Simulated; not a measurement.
**Ionisation potential and electron affinity of Sb (honeycomb bilayer)**

How far do hybrids and GW move each band edge of Sb (honeycomb bilayer) on an absolute scale?

Program: an electronic-structure code. Level of theory: density functionals and G0W0, plane waves, PAW, Coulomb interaction cut off across the vacuum. Results are calculated unless marked as measured.

This is a report of a sequence of runs, with most program output left out.

## (1) The structure

The cell holds 4 atoms: 4 Sb. Cell: a = 4.010 Å, b = 4.010 Å, c = 37.400 Å, α = 90.0°, β = 90.0°, γ = 120.0°. Regions: layer 1 (Sb-hc), 2 atoms (2 Sb); layer 2 (Sb-hc), 2 atoms (2 Sb). Vacuum lies along c.

The structure was relaxed with PBEsol-D3(BJ). In the band run's own cell and settings the largest force is 0.07 eV/Å. The runs that relaxed it are not among those shown. Spin-orbit coupling is left out unless a step names it. The Coulomb interaction is cut off across the vacuum.

## (2) PBEsol, 6×6×1 mesh

Levels along a band path, at the cheap level, show where the edges lie and whether the meshes to come will hold them.

This step: DFT, PBEsol, plane waves, PAW; PAW set soft_1.

File input.yaml:

```yaml
crystal:
  lattice:
    - [4.0103421423, 0.0, 0.0]
    - [-2.0051710711, 3.4730581731, 0.0]
    - [0.0, 0.0, 37.4]
  atoms:
    - { symbol: Sb, position: [0.3333333333, 0.6666666667, 0.4487071665] }
    - { symbol: Sb, position: [0.6666666667, 0.3333333333, 0.4047697972] }
    - { symbol: Sb, position: [0.6666666667, 0.3333333333, 0.5952302028] }
    - { symbol: Sb, position: [0.3333333333, 0.6666666667, 0.5512928335] }
  periodic: [true, true, false]
kpoints:
  mp_grid: { grid: [6, 6, 1] }
  band_path:
    path:
      - [0, 0, 0]
      - [0.5, 0, 0]
      - [0.3333333333333, 0.3333333333333, 0]
      - [0, 0, 0]
    npoints: 10
hamiltonian:
  xc: pbesol
  pseudopotentials: { kind: paw, paw: { folder: soft_1 }, xc_functional: pbe }
scf:
  occupations: { method: fermi_dirac, width: 0.02 }
  n_extra_bands: 5
output:
  eigenvalues: true
  forces: true
  stress: true
  write_density: true
  write_potential: true
  elf: true
  volumetric_format: npy
```

Run with:

```bash
$ dft run input.yaml --threads 4 --pin off --max-ram 17510MiB --backend cpu --events-out ev --progress --plain --runs-dir out
```

Run time: 7.5 s. Hardware: 4 threads of Arm Neoverse V2, shared host; peak memory 0.93 GiB; 29 s of CPU time.

Numbers from this step:

```
filled bands                    : 30
gap                             : 0.7071 eV
valence top at                  : Γ
conduction bottom at            : k = (0.000, 0.333, 0.000)
least direct gap                : 1.236 eV
cell height                     : 37.40 Å
thickness between outer atoms   : 7.123 Å
ionisation potential (top face) : 4.658 eV
electron affinity (top face)    : 3.951 eV
```

The gap is indirect, with the least direct gap 0.53 eV higher.

Planar mean of the electrostatic potential energy against height above the sheet's middle:

```csv
height above the sheet's middle (Å),planar mean of the electrostatic potential energy (eV)
-8.0,-5.2e-4
-7.5,-0.00181
-7.0,-0.00619
-6.5,-0.0220
-6.0,-0.0780
-5.5,-0.287
-5.0,-1.06
-4.5,-3.98
-4.0,-10.1
-3.5,-12.4
-3.0,-11.0
-2.5,-10.9
-2.0,-12.4
-1.5,-10.3
-1.0,-4.31
-0.5,-1.24
0.0,-0.624
0.5,-1.24
1.0,-4.31
1.5,-10.3
2.0,-12.4
2.5,-10.9
3.0,-11.0
3.5,-12.4
4.0,-10.1
4.5,-3.98
5.0,-1.06
5.5,-0.287
6.0,-0.0780
6.5,-0.0220
7.0,-0.00619
7.5,-0.00181
8.0,-5.2e-4
```

## (3) HSE06, 3×3×1 mesh

HSE06 mixes in a quarter of exact exchange at short range. Exchange couples all pairs of k points, which makes a full band path dear, so levels are read on the mesh and at chosen points.

This step: DFT, HSE06, plane waves, PAW; PAW set soft_1.

File input.yaml:

```yaml
crystal:
  lattice:
    - [4.0103421423, 0.0, 0.0]
    - [-2.0051710711, 3.4730581731, 0.0]
    - [0.0, 0.0, 37.4]
  atoms:
    - { symbol: Sb, position: [0.3333333333, 0.6666666667, 0.4487071665] }
    - { symbol: Sb, position: [0.6666666667, 0.3333333333, 0.4047697972] }
    - { symbol: Sb, position: [0.6666666667, 0.3333333333, 0.5952302028] }
    - { symbol: Sb, position: [0.3333333333, 0.6666666667, 0.5512928335] }
  periodic: [true, true, false]
kpoints:
  mp_grid: { grid: [3, 3, 1] }
  band_path:
    path:
      - [0.0, 0.0, 0.0]
      - [0.5, 0.0, 0.0]
      - [0.3333333333, 0.3333333333, 0.0]
      - [0.0, 0.3333333333, 0.0]
      - [0.25, 0.0, 0.0]
    npoints: 1
hamiltonian:
  xc: hse06
  pseudopotentials: { kind: paw, paw: { folder: soft_1 } }
scf:
  occupations: { method: fixed }
  n_extra_bands: 5
output:
  eigenvalues: true
```

Wall time 61 s (4 threads); peak memory 5 GiB.

Numbers from this step:

- gap: 1.311 eV
- valence top at: Γ
- conduction bottom at: k = (0.000, 0.333, 0.000)
- least direct gap: 1.790 eV
- cell height: 37.40 Å
- thickness between outer atoms: 7.123 Å
- ionisation potential (top face): 4.859 eV
- electron affinity (top face): 3.547 eV
- exact-exchange fraction: 0.25

The gap stands +0.60 eV against PBEsol.

## (4) G0W0@PBEsol, 340 bands, 6×6×1 mesh

Now the one-shot GW correction: screening in the RPA, then the self-energy of the levels asked for. This step takes PAW set soft_1 files.

This step: G0W0 on PBEsol, plane waves, PAW; PAW set soft_1.

File input.yaml:

```yaml
crystal:
  lattice:
    - [4.0103421423, 0.0, 0.0]
    - [-2.0051710711, 3.4730581731, 0.0]
    - [0.0, 0.0, 37.4]
  atoms:
    - { symbol: Sb, position: [0.3333333333, 0.6666666667, 0.4487071665] }
    - { symbol: Sb, position: [0.6666666667, 0.3333333333, 0.4047697972] }
    - { symbol: Sb, position: [0.6666666667, 0.3333333333, 0.5952302028] }
    - { symbol: Sb, position: [0.3333333333, 0.6666666667, 0.5512928335] }
  periodic: [true, true, false]
kpoints:
  mp_grid: { grid: [6, 6, 1] }
hamiltonian:
  xc: pbesol
  pseudopotentials: { kind: paw, paw: { folder: soft_1 }, xc_functional: pbe }
scf:
  occupations: { method: fixed }
gw:
  n_empty_bands: 310
  ecut_chi: 41
  qp_bands: [v2, c2]
  qp_kpoints: band_edges
  screening: { model: contour_deformation }
```

The job ended after 2.8 min (4 threads; peak memory 3.9 GiB; 11 min of CPU time).

This step gave:

```yaml
bands_summed: 340
plane_waves_in_the_screening_matrix: 303
g0w0_gap_on_the_mesh: 1.078 eV
k_of_the_valence_top: 0, 0, 0
k_of_the_conduction_bottom: 0, 0.3333, 0
starting_gap_on_the_mesh: 0.7071 eV
least_direct_g0w0_gap_on_the_computed_points: 1.922 eV
```

The gap on the mesh goes from 0.71 eV to 1.08 eV, a correction of +0.37 eV. Between the two edge states, bare exchange in place of the xc potential would open the gap by 4.04 eV, and correlation takes back 3.67 eV.

## (5) G0W0@PBEsol, 798 bands, 6×6×1 mesh

Bands and screening cutoff are moved together, since each hides the error of the other.

input.yaml: that of step 4 with these lines changed.

```diff
@@ -18,5 +18,6 @@
   occupations: { method: fixed }
+  convergence: { dr2_threshold: 1.0e-10 }
 gw:
-  n_empty_bands: 310
-  ecut_chi: 41
+  n_empty_bands: 768
+  ecut_chi: 75.0
   qp_bands: [v2, c2]
```

Elapsed: 18 min, on 4 threads; peak memory 11 GiB.

Numbers from this step:

```yaml
bands_summed: 798
plane_waves_in_the_screening_matrix: 755
g0w0_gap_on_the_mesh: 1.248 eV
k_of_the_valence_top: 0, 0, 0
k_of_the_conduction_bottom: 0, 0.3333, 0
starting_gap_on_the_mesh: 0.7072 eV
least_direct_g0w0_gap_on_the_computed_points: 2.022 eV
```

Against the run with 6×6×1 mesh, 310 empty bands, screening to 41 eV, PAW set soft_1 files, the gap moves by +0.17 eV.

## (6) Edges on one scale

Energies in eV below the vacuum level of the top face. Times are wall times on 4 threads of Arm Neoverse V2, shared host, good to a factor of about two.

```csv
level,mesh,ionisation potential,electron affinity,difference,time
PBEsol,6×6×1,4.66,3.95,0.71,7.5 s
HSE06,3×3×1,4.86,3.55,1.31,61 s
"G0W0@PBEsol, 340 bands",6×6×1,4.59,3.52,1.08,2.8 min
"G0W0@PBEsol, 798 bands",6×6×1,4.96,3.71,1.25,18 min
```

## (7) Results

| Property | Result |
| --- | --- |
| PBEsol | IP 4.66 eV, EA 3.95 eV |
| HSE06 | IP 4.86 eV, EA 3.55 eV |
| G0W0@PBEsol, 798 bands (short of the band limit) | IP 4.96 eV, EA 3.71 eV |
| estimated G0W0 limit | IP 5.23 eV, EA 3.85 eV |
| known limits | not at the basis limit; coarse mesh for a sheet; no spin-orbit coupling |

From 340 to 798 bands the ionisation potential grows by +0.36 eV while the gap changes by +0.17 eV. A line in one over the bands estimates limits of 5.23 eV and 3.85 eV. Against PBEsol, G0W0 at that limit moves the valence edge by −0.57 eV and the conduction edge by +0.10 eV. Absolute G0W0 levels, the valence edge above all, usually converge more slowly with bands than the gap, and all values hold for this one mesh. The mesh in the plane is coarse for a sheet; gap and any exciton binding can still move on denser ones. The many-body steps are scalar-relativistic: spin-orbit coupling is not in them.

[Paths, hosts, dates, memory and timing lines, banners, echoed tables and standing remarks are left out of the program output.]

[Logs are printed without paths, hosts, clocks, repeated set-up lines and the standing remarks that a program may print on its own settings, such as how far it seeks lower states.]

[Runs of the session that timed out or met a known fault of the program may be left out.]

[Cells called generated may have been cut or substituted from an entry of the Crystallography Open Database or the Materials Project.]

[Hosts, paths, dates, database ids (printed as entryN), source tags and the programs' standing remarks are cut or masked in the printed files.]
